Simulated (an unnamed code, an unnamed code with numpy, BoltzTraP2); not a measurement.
# Band extrema and thermoelectric coefficients of Ba2SO (invented, alpha-NaFeO2 type), part 3 of 4

Wanted: the gap, valleys, effective masses and constant-relaxation-time transport of Ba2SO (invented, alpha-NaFeO2 type).

unnamed code; DFT PBE, scalar-relativistic, plane waves, PAW.

So far, gap on the ground-state mesh (eV): step 2 (a first look on a coarse mesh) 1.72; step 3 (rough relaxation) 2.10; step 4 (relaxation) 2.15; step 5 (tighter thresholds) 2.16. The relaxed cell has a = 4.217, c = 20.964 Å (conventional setting).

## (7) Curvature at the band edges

The curvature is taken from levels at small steps around each extremum, in 13 directions and at two step lengths.

Input file input.yaml:

```yaml
crystal:
  lattice:
    - [2.1083248227, 1.2172417341, 6.9879988833]
    - [-2.1083248227, 1.2172417341, 6.9879988833]
    - [0.0, -2.4344839776, 6.9879987946]
  atoms:
    - { symbol: O, position: [1.0, 0.0, 0.0] }
    - { symbol: S, position: [0.5, 0.5, 0.5] }
    - { symbol: Ba, position: [0.2604839809, 0.2604839809, 0.2604839809] }
    - { symbol: Ba, position: [0.7395160191, 0.7395160191, 0.7395160191] }
kpoints:
  mp_grid: { grid: [9, 9, 9] }
hamiltonian:
  xc: pbe
scf:
  occupations: { method: gaussian, width: 0.01 }
  n_extra_bands: 10
output:
  eigenvalues: true
  eigenstates:
    kpoints:
      - [0.0, -0.5, -0.5]
      - [0.002684403, -0.502684403, -0.5]
      - [0.00154984, -0.49845016, -0.503099681]
      - [0.008897397, -0.491102603, -0.491102604]
      - [0.002994062, -0.500802257, -0.502191806]
      - [0.000802257, -0.502994062, -0.497808194]
      - [0.008189569, -0.49560675, -0.493708591]
      - [-0.00439325, -0.508189569, -0.506291409]
      [... 151 more points cut here ...]
checkpoint:
  read: start.run
  write: ck
  compress: false
  write_wavefunctions: false
  write_every: 100000
```

Started as:

```console
dft run input.yaml --threads 2 --pin off --max-ram 5120MiB --backend cpu --events-out ev --progress --plain --runs-dir out
```

Numbers of over 12 decimals in the logs are rounded to 6 here.

Log:

```text
[...]
Crystal: 4 atoms, lattice volume = 107.602 Å³
Basis set: ecut = 420 eV, 2111 PW (Γ), FFT grids on a1−a3, a2−a3, a3
Bands: 26, of which v1, the nominal top of the filled ones, is band 16 counted from 1 (15 counted from 0)
Symmetry: 12 space group operations
[...]
k-points: 85 of 729
[...]
SCF iter   7: F=-13375.092734 eV  HF=-13375.092734 eV  |F-HF|=1.82e-12  |Δ(HF+E_count)|=  7.28e-12  Δρ=1.95e-8  dr2=5.49e-13  ethr=1.00e-12  ⟨swp⟩=1.0  Hψ=4760  notcnv=0
SCF 1 converged in 7 iterations: F = -13375.092734 eV  dr2 = 5.49e-13
[...]
SCF converged after 7 iterations
Free energy (F): -13375.092734 eV
[...]
Internal energy: -13375.092734 eV  (E = F + TS)
E sigma→0 (E₀):  -13375.092734 eV
Fermi energy:    8.022505 eV
[...]
--- Band table (eV; the first three rows and the last of 85) ---
  k-point 0: bands = [... 12 lower, 5.7768, 6.7281, 6.9446, 6.9446, 10.3635, 11.1722, 11.1757, 11.1757, ... 6 higher]
  k-point 1: bands = [... 12 lower, 5.9108, 6.5052, 6.7102, 6.8801, 10.6621, 10.9284, 11.4383, 11.4790, ... 6 higher]
  k-point 2: bands = [... 12 lower, 5.9534, 6.3283, 6.5033, 6.7356, 10.4602, 11.2295, 11.6722, 12.1043, ... 6 higher]
  k-point 84: bands = [... 12 lower, 5.9551, 6.2521, 6.6224, 6.6806, 10.2382, 11.3371, 11.8656, 11.8742, ... 6 higher]
```

The job ended after 4.3 s (2 threads of AMD EPYC 9R45, shared host; peak memory 0.53 GiB).

This step gave:

| Item | Value |
| --- | --- |
| gap | 2.118 eV |
| least direct gap at the extrema | 2.194 eV |

Principal masses from central differences at 0.008 and 0.03 1/Å; none where several bands meet, where no mass tensor could be fitted or where the gap at the point is too small for a parabola. Band extrema:

| band | point | k1 | k2 | k3 | valleys in the zone | degeneracy | E - E_VBM (eV) | direct gap there (eV) | m1 (m_e) | m2 (m_e) | m3 (m_e) | DOS mass of one valley (m_e) | conductivity mass (m_e) | non-parabolicity (1/eV) |
| --- | --- | --- | --- | --- | --- | --- | --- | --- | --- | --- | --- | --- | --- | --- |
| conduction | F | 0 | -0.5 | -0.5 | 3 | 1 | 2.118 | 2.194 | 0.345 | 0.39 | 1.36 | 0.568 | 0.484 | - |
| valence | Γ | 0 | 0 | 0 | 1 | 2 | 0 | 3.419 | - | - | - | - | - | - |
| valence | F | 0 | -0.5 | -0.5 | 3 | 1 | -0.0763 | 2.194 | 0.432 | 0.917 | 7.87 | 1.46 | 0.849 | - |

Cartesian directions of the cell. Directional masses, by row:

| band | point | branch from the edge | offset from the edge (eV) | m along 100 (m_e) | m along 010 (m_e) | m along 001 (m_e) | m along 110 (m_e) | m along 101 (m_e) | m along 011 (m_e) | m along 111 (m_e) |
| --- | --- | --- | --- | --- | --- | --- | --- | --- | --- | --- |
| conduction | F | 1 | 0 | 0.572 | 0.397 | 0.518 | 0.682 | 0.919 | 0.558 | 1.2 |
| valence | Γ | 1 | 0 | 1.58 | 1.56 | 1.16 | 1.57 | 1.77 | 0.814 | 2.9 |
| valence | Γ | 2 | 0 | 0.361 | 0.361 | 1.16 | 0.361 | 0.5 | 0.764 | 0.4 |
| valence | F | 1 | 0 | 1.11 | 0.54 | 1.26 | 1.8 | 2.18 | 0.915 | 4.45 |
| valence | F | 2 | 0.111 | 0.977 | 0.98 | 0.838 | 0.985 | 2 | 1.3 | 2.34 |

Band alignment, in eV, zero at the valence-band maximum:

|  | energy (eV) |
| --- | --- |
| conduction F | 2.12 |
| valence Γ | 0.00 |
| valence Γ | 0.00 |
| valence F | -0.08 |
| valence F | -0.19 |

The refined gap is 2.118 eV, 38 meV under the value on the ground-state mesh, which misses an extremum. Spin–orbit coupling is left out, and with these heavy atoms it can move the edges and change the masses.

## (8) Boltzmann transport at constant relaxation time

Boltzmann transport with one relaxation time: doping only moves the chemical potential, and τ drops out of the Seebeck and Hall coefficients.

This step: DFT PBE, scalar-relativistic, plane waves, PAW (unnamed code with numpy post-processing).

This step gave:

```
hole density-of-states mass at 300 K     : 2.53 m_e, all valleys
electron density-of-states mass at 300 K : 1.19 m_e, all valleys; rough where light
gap used                                 : 2.118 eV
```

Rigid bands, constant relaxation time; rows that the mesh does not resolve are left out; y agrees with x. Transport, by row, the first 40 of 48 rows:

| T (K) | doping (cm^-3, + holes) | mu - E_VBM (eV) | S x (uV/K) | S z (uV/K) | sigma/tau x (1/(Ω m s)) | sigma/tau z (1/(Ω m s)) | kappa_e/tau x (W/(m K s)) | kappa_e/tau z (W/(m K s)) | S² sigma/tau x (W/(m K² s)) | S² sigma/tau z (W/(m K² s)) | R_H, B along z (cm³/C) | Lorenz number (1e-8 V²/K²) | conductivity mass (m_e) | minority/majority carriers | mean S with tau ~ 1/DOS (uV/K) |
| --- | --- | --- | --- | --- | --- | --- | --- | --- | --- | --- | --- | --- | --- | --- | --- |
| 300 | -1.00e21 | 2.41 | -36.3 | -36.9 | 5.41e19 | 4.99e19 | 3.85e14 | 3.57e14 | 7.11e10 | 6.80e10 | -0.00546 | 2.38 | 0.535 | 3.30e-42 | -21.8 |
| 300 | -3.00e20 | 2.248 | -77.5 | -77.8 | 1.70e19 | 1.56e19 | 1.14e14 | 1.04e14 | 1.02e11 | 9.44e10 | -0.0182 | 2.23 | 0.511 | 5.70e-39 | -52.4 |
| 300 | -1.00e20 | 2.173 | -139.8 | -140.6 | 5.78e18 | 5.28e18 | 3.55e13 | 3.24e13 | 1.13e11 | 1.04e11 | -0.0544 | 2.05 | 0.502 | 3.10e-37 | -104.7 |
| 300 | -3.00e19 | 2.124 | -228.7 | -229.7 | 1.75e18 | 1.60e18 | 1.01e13 | 9.22e12 | 9.18e10 | 8.41e10 | -0.181 | 1.92 | 0.497 | 7.00e-36 | -186.8 |
| 300 | -1.00e19 | 2.09 | -318.7 | -319.7 | 5.87e17 | 5.33e17 | 3.30e12 | 3.01e12 | 5.96e10 | 5.44e10 | -0.544 | 1.88 | 0.495 | 7.80e-35 | -274 |
| 300 | -3.00e18 | 2.057 | -420.8 | -421.8 | 1.76e17 | 1.60e17 | 9.82e11 | 8.95e11 | 3.12e10 | 2.85e10 | -1.81 | 1.86 | 0.495 | 9.30e-34 | -375 |
| 300 | -1.00e18 | 2.028 | -514.9 | -516 | 5.88e16 | 5.33e16 | 3.27e11 | 2.97e11 | 1.56e10 | 1.42e10 | -5.44 | 1.85 | 0.495 | 8.60e-33 | -468.8 |
| 300 | -1.00e17 | 1.968 | -713.1 | -714.2 | 5.88e15 | 5.33e15 | 3.26e10 | 2.97e10 | 2.99e9 | 2.72e9 | -54.4 | 1.85 | 0.495 | 8.70e-31 | -666.9 |
| 300 | 1.00e17 | 0.1788 | 844.5 | 846.8 | 2.79e15 | 1.86e15 | 1.99e10 | 1.45e10 | 1.99e9 | 1.34e9 | 54.9 | 2.43 | 1.13 | 8.70e-31 | 745.4 |
| 300 | 1.00e18 | 0.1193 | 646.2 | 648.5 | 2.79e16 | 1.86e16 | 1.99e11 | 1.45e11 | 1.17e10 | 7.84e9 | 5.49 | 2.43 | 1.14 | 8.70e-33 | 547.2 |
| 300 | 3.00e18 | 0.0907 | 551.9 | 554.2 | 8.37e16 | 5.59e16 | 5.97e11 | 4.34e11 | 2.55e10 | 1.72e10 | 1.83 | 2.43 | 1.14 | 9.60e-34 | 452.8 |
| 300 | 1.00e19 | 0.0591 | 449.2 | 451.7 | 2.78e17 | 1.86e17 | 1.99e12 | 1.45e12 | 5.62e10 | 3.79e10 | 0.546 | 2.43 | 1.14 | 8.50e-35 | 350 |
| 300 | 3.00e19 | 0.0294 | 357.5 | 360.6 | 8.30e17 | 5.53e17 | 5.95e12 | 4.32e12 | 1.06e11 | 7.20e10 | 0.18 | 2.44 | 1.15 | 8.90e-36 | 258 |
| 300 | 1.00e20 | -0.0059 | 263.6 | 268.2 | 2.72e18 | 1.81e18 | 1.96e13 | 1.42e13 | 1.89e11 | 1.30e11 | 0.0522 | 2.46 | 1.17 | 6.90e-37 | 162.8 |
| 300 | 3.00e20 | -0.044 | 192 | 198.7 | 7.78e18 | 5.21e18 | 5.52e13 | 4.05e13 | 2.87e11 | 2.06e11 | 0.016 | 2.42 | 1.22 | 5.20e-38 | 89.6 |
| 300 | 1.00e21 | -0.0969 | 128.9 | 139.5 | 2.38e19 | 1.63e19 | 1.53e14 | 1.18e14 | 3.96e11 | 3.18e11 | 0.00381 | 2.21 | 1.32 | 2.00e-39 | 46.7 |
| 600 | -1.00e21 | 2.403 | -70.6 | -72.1 | 5.35e19 | 4.96e19 | 7.16e14 | 6.70e14 | 2.67e11 | 2.58e11 | -0.00546 | 2.24 | 0.54 | 3.30e-21 | -44.5 |
| 600 | -3.00e20 | 2.232 | -137.3 | -138 | 1.68e19 | 1.54e19 | 2.05e14 | 1.89e14 | 3.16e11 | 2.93e11 | -0.0182 | 2.04 | 0.518 | 3.00e-19 | -100.9 |
| 600 | -1.00e20 | 2.14 | -217.3 | -218.1 | 5.68e18 | 5.20e18 | 6.53e13 | 6.02e13 | 2.68e11 | 2.47e11 | -0.0545 | 1.92 | 0.511 | 5.30e-18 | -174.9 |
| 600 | -3.00e19 | 2.065 | -315.3 | -316.2 | 1.71e18 | 1.57e18 | 1.92e13 | 1.76e13 | 1.70e11 | 1.57e11 | -0.182 | 1.87 | 0.508 | 7.60e-17 | -269.9 |
| 600 | -1.00e19 | 2.004 | -408.2 | -409.2 | 5.72e17 | 5.23e17 | 6.35e12 | 5.84e12 | 9.54e10 | 8.76e10 | -0.545 | 1.85 | 0.507 | 7.30e-16 | -361.8 |
| 600 | -3.00e18 | 1.94 | -511.4 | -512.3 | 1.72e17 | 1.57e17 | 1.90e12 | 1.75e12 | 4.49e10 | 4.12e10 | -1.82 | 1.85 | 0.507 | 8.30e-15 | -464.6 |
| 600 | -1.00e18 | 1.883 | -605.9 | -606.8 | 5.73e16 | 5.23e16 | 6.33e11 | 5.82e11 | 2.10e10 | 1.93e10 | -5.45 | 1.84 | 0.507 | 7.60e-14 | -559 |
| 600 | -1.00e17 | 1.764 | -804.2 | -805.2 | 5.73e15 | 5.24e15 | 6.32e10 | 5.81e10 | 3.70e9 | 3.39e9 | -54.5 | 1.84 | 0.507 | 7.60e-12 | -757.3 |
| 600 | 1.00e17 | 0.4401 | 984 | 1005 | 2.16e15 | 1.59e15 | 2.55e10 | 2.20e10 | 2.09e9 | 1.60e9 | 42.2 | 2.06 | 1.43 | 7.60e-12 | 871.1 |
| 600 | 1.00e18 | 0.3211 | 785.6 | 807.1 | 2.16e16 | 1.59e16 | 2.54e11 | 2.20e11 | 1.33e10 | 1.03e10 | 4.22 | 2.06 | 1.43 | 7.60e-14 | 672.7 |
| 600 | 3.00e18 | 0.2642 | 691 | 712.5 | 6.48e16 | 4.76e16 | 7.63e11 | 6.59e11 | 3.09e10 | 2.42e10 | 1.41 | 2.06 | 1.43 | 8.40e-15 | 578.1 |
| 600 | 1.00e19 | 0.2018 | 587.4 | 608.9 | 2.16e17 | 1.59e17 | 2.54e12 | 2.20e12 | 7.44e10 | 5.88e10 | 0.421 | 2.06 | 1.43 | 7.60e-16 | 474.7 |
| 600 | 3.00e19 | 0.1446 | 493.4 | 515 | 6.45e17 | 4.75e17 | 7.59e12 | 6.56e12 | 1.57e11 | 1.26e11 | 0.14 | 2.05 | 1.44 | 8.30e-17 | 380.9 |
| 600 | 1.00e20 | 0.0809 | 391.7 | 413.5 | 2.13e18 | 1.58e18 | 2.50e13 | 2.16e13 | 3.27e11 | 2.70e11 | 0.0413 | 2.04 | 1.45 | 7.30e-18 | 280.2 |
| 600 | 3.00e20 | 0.0203 | 302.3 | 324.7 | 6.27e18 | 4.68e18 | 7.28e13 | 6.30e13 | 5.73e11 | 4.93e11 | 0.0132 | 2.02 | 1.47 | 7.50e-19 | 193.7 |
| 600 | 1.00e21 | -0.0533 | 212.1 | 235.6 | 1.96e19 | 1.51e19 | 2.24e14 | 1.95e14 | 8.84e11 | 8.40e11 | 0.0035 | 1.97 | 1.55 | 5.40e-20 | 113.9 |
| 900 | -1.00e21 | 2.39 | -101 | -103.5 | 5.27e19 | 4.91e19 | 9.93e14 | 9.48e14 | 5.37e11 | 5.26e11 | -0.00547 | 2.11 | 0.547 | 5.50e-14 | -67.1 |
| 900 | -3.00e20 | 2.204 | -180.5 | -182.1 | 1.65e19 | 1.52e19 | 2.86e14 | 2.70e14 | 5.37e11 | 5.04e11 | -0.0182 | 1.94 | 0.527 | 2.00e-12 | -138.9 |
| 900 | -1.00e20 | 2.089 | -266.7 | -268.2 | 5.56e18 | 5.12e18 | 9.31e13 | 8.73e13 | 3.95e11 | 3.68e11 | -0.0546 | 1.87 | 0.521 | 2.60e-11 | -221.3 |
| 900 | -3.00e19 | 1.986 | -367.3 | -368.7 | 1.68e18 | 1.54e18 | 2.76e13 | 2.58e13 | 2.26e11 | 2.09e11 | -0.182 | 1.84 | 0.519 | 3.40e-10 | -320.2 |
| 900 | -1.00e19 | 1.897 | -461 | -462.5 | 5.59e17 | 5.14e17 | 9.17e12 | 8.58e12 | 1.19e11 | 1.10e11 | -0.546 | 1.83 | 0.518 | 3.20e-9 | -413.5 |
| 900 | -3.00e18 | 1.803 | -564.5 | -565.9 | 1.68e17 | 1.54e17 | 2.75e12 | 2.57e12 | 5.35e10 | 4.94e10 | -1.82 | 1.83 | 0.518 | 3.50e-8 | -516.7 |
| 900 | -1.00e18 | 1.717 | -659 | -660.4 | 5.60e16 | 5.14e16 | 9.16e11 | 8.57e11 | 2.43e10 | 2.24e10 | -5.46 | 1.83 | 0.518 | 3.20e-7 | -611.2 |
| 900 | -1.00e17 | 1.539 | -857.4 | -858.8 | 5.60e15 | 5.14e15 | 9.19e10 | 8.60e10 | 4.11e9 | 3.79e9 | -54.6 | 1.84 | 0.518 | 3.20e-5 | -809.6 |

Mean of the diagonal. Seebeck coefficient against p-type doping:

| p-type doping (cm^-3) | 300 K (μV/K) | 600 K (μV/K) | 900 K (μV/K) |
| --- | --- | --- | --- |
| 1.0e17 | 845 | 991 | 1061 |
| 1.0e18 | 647 | 793 | 863 |
| 3.0e18 | 553 | 698 | 768 |
| 1.0e19 | 450 | 595 | 665 |
| 3.0e19 | 358 | 501 | 570 |
| 1.0e20 | 265 | 399 | 467 |
| 3.0e20 | 194 | 310 | 374 |
| 1.0e21 | 132 | 220 | 276 |

The density of states has structure finer than the step of the table below, so its rows give means over 0.2 eV, whole bins alone (the curve runs from -1.5 to 3.6 eV). Peaks (eV: height): -1.42: 6.53, -1.04: 11.8, -0.32: 16.9.

The density of states by energy, zero at the valence-band maximum; means over each step:

| energy (eV) | density of states (states/eV/cell) |
| --- | --- |
| -1.4 | 5.12 |
| -1.2 | 6.60 |
| -1.0 | 9.85 |
| -0.8 | 5.97 |
| -0.6 | 8.94 |
| -0.4 | 12.8 |
| -0.2 | 6.20 |
| 0.0 | 0.393 |
| 0.2 | 0 |
| 0.4 | 0 |
| 0.6 | 0 |
| 0.8 | 0 |
| 1.0 | 0 |
| 1.2 | 0 |
| 1.4 | 0 |
| 1.6 | 0 |
| 1.8 | 0 |
| 2.0 | 0 |
| 2.2 | 0.255 |
| 2.4 | 0.558 |
| 2.6 | 0.795 |
| 2.8 | 1.03 |
| 3.0 | 1.39 |
| 3.2 | 1.69 |
| 3.4 | 1.68 |

Settings: bands on 18×18×18 points, 3244 star functions (5 a point), sums on 120×120×120; no shift of the gap.

The thermal density-of-states mass of electrons, 1.2 mₑ, agrees with 1.2 mₑ from the curvature and the valley count.

## (9) BoltzTraP2

BoltzTraP2 reads the same dense bands, as an independent check.

This step: DFT PBE, scalar-relativistic, plane waves, PAW; rigid bands, constant relaxation time (BoltzTraP2 26.3.1).

Started as:

```console
btp2 -vv -n 2 interpolate -m 5 -e -0.11 -E 0.11 boltztrap.boltztrap
btp2 -vv -n 2 integrate interpolation.bt2 300:1000:300
```

Log:

```text
[... loader messages cut ...]
INFO    │ successfully loaded a VASP calculation
INFO    │ Fermi energy: 0.294127
INFO    │ Number of independent second-order linear response tensors: 2
INFO    │ Nvalence (before BANDANA) = 32.0
INFO    │ BANDANA output
INFO    │ 10 0.185568 0.213437 True
INFO    │ 11 0.206971 0.221622 True
INFO    │ 12 0.212294 0.227602 True
INFO    │ 13 0.219433 0.247253 True
INFO    │ 14 0.230394 0.255211 True
INFO    │ 15 0.234151 0.255211 True
INFO    │ 16 0.333045 0.406250 True
INFO    │ 17 0.383291 0.444483 True
INFO    │ Nvalence (after BANDANA chops off low and high lying bands) = 12.0
INFO    │ there are 580 irreducible k points in the input
INFO    │ 2900 irreducible k points have been requested
INFO    │ 12 unique rotations
INFO    │ 34800 total k points in the sphere
INFO    │ 3052 irreducible k points have been generated
INFO    │ the interpolation took 0.629 s
INFO    │ about to save the results to <dir>
INFO    │ saving the results took 0.0989 s
INFO    │ successfully loaded a BT2 calculation
INFO    │ Fermi energy: 0.294127
INFO    │ sucessfully loaded interpolation.bt2
INFO    │ rebuilding the bands took 0.724 s
INFO    │ computing the DOS took 0.308 s
INFO    │ smoothing the DOS took 0.000392 s
INFO    │ Temperatures: [300. 600. 900.]
INFO    │ Fermi level from DFT: 0.294127
INFO    │ Refined Fermi level: 0.294113
INFO    │ Intrinsic chemical potential for each T: [0.29411319 0.29411319 0.29411319]
INFO    │ Chemical potentials: [0.21196357 0.21243843 0.21291328 0.21338813 0.21386299 0.21433784
INFO    │  ...
INFO    │ computing the FD moments took 0.0635 s
INFO    │ trace output file: interpolation.trace
INFO    │ conductivity/seebeck output file: interpolation.condtens
INFO    │ Hall coefficient output file: interpolation.halltens
INFO    │ JSON output file: interpolation.btj
```

Run time: 4 s. Hardware: 2 threads; peak memory 0.98 GiB; 4.9 s of CPU time.

[end of part 3 of 4]

[Launcher and loader lines and one remark on files are left out of these logs.]

[Logs are printed without paths, hosts, clocks, repeated set-up lines and the standing remarks that a program may print on its own settings, such as how far it seeks lower states.]

[Hosts, paths, dates, database ids (printed as entryN), source tags and the programs' standing remarks are cut or masked in the printed files.]
